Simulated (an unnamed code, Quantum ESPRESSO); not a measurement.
# 1T-PdTe2, 1 layer: the upper vacuum level over the valence top of the mesh at a withheld member of a series

How the rows were computed: Quantum ESPRESSO 7.5, PBE, GBRV ultrasoft. Cell and atoms are first relaxed; each strained cell is then held and the atoms relax in it. A periodic run with 15 Å of vacuum in the starting cell gives the vacuum levels, and bands follow along a path. The series steps biaxial strain.

```tsv
biaxial strain	upper vacuum level over the valence top of the mesh (eV)
-1 %	4.549
0 %	4.643
1 %	4.733
2 %	4.817
3 %	4.779
```

One more run was made and is withheld. What is the upper vacuum level over the valence top of the mesh at 4 %?

**Fit.** The rows at 2 % and 3 % give a slope of (4.779 − (4.817))/(3 − (2)) = −0.038, so a straight line gives 4.741 eV. A parabola through these and the row at 1 % gives 4.619 eV.

**The withheld run.** 4.739 eV. The line misses by +0.002 and the parabola by −0.120 eV. The line does better here.

Caveats: Semilocal gaps are too small; the 1×1 cell can't ripple over many cells under compression as a free sheet would. No spin-orbit coupling. Members without a usable value, or on the other side of zero field or charge, are not listed.

Wall times in the study that this comes from, which may hold more runs than are used here (PBE, Te2Pd, 3 atoms), all on 4 MPI ranks of Arm Neoverse V1, shared host:

| program | run | k-mesh | cutoff | runs | wall time |
| --- | --- | --- | --- | --- | --- |
| Quantum ESPRESSO's pw.x | relaxation of atoms | 12×12×1 | 50 Ry | 9 | 28 s to 2.1 min each |
| Quantum ESPRESSO's pw.x | SCF | 12×12×1 | 40 Ry | 9 | 14 to 17 s each |
| Quantum ESPRESSO's pp.x | post-processing | – | – | 9 | 0.97 to 1 s each |
| Quantum ESPRESSO's pw.x | bands at fixed density | – | 40 Ry | 9 | 17 to 20 s each |

Each time is that of one step. Some steps read the files of earlier runs, which need not all be listed here.

[Logs are printed without paths, hosts, clocks, repeated set-up lines and the standing remarks that a program may print on its own settings, such as how far it seeks lower states.]
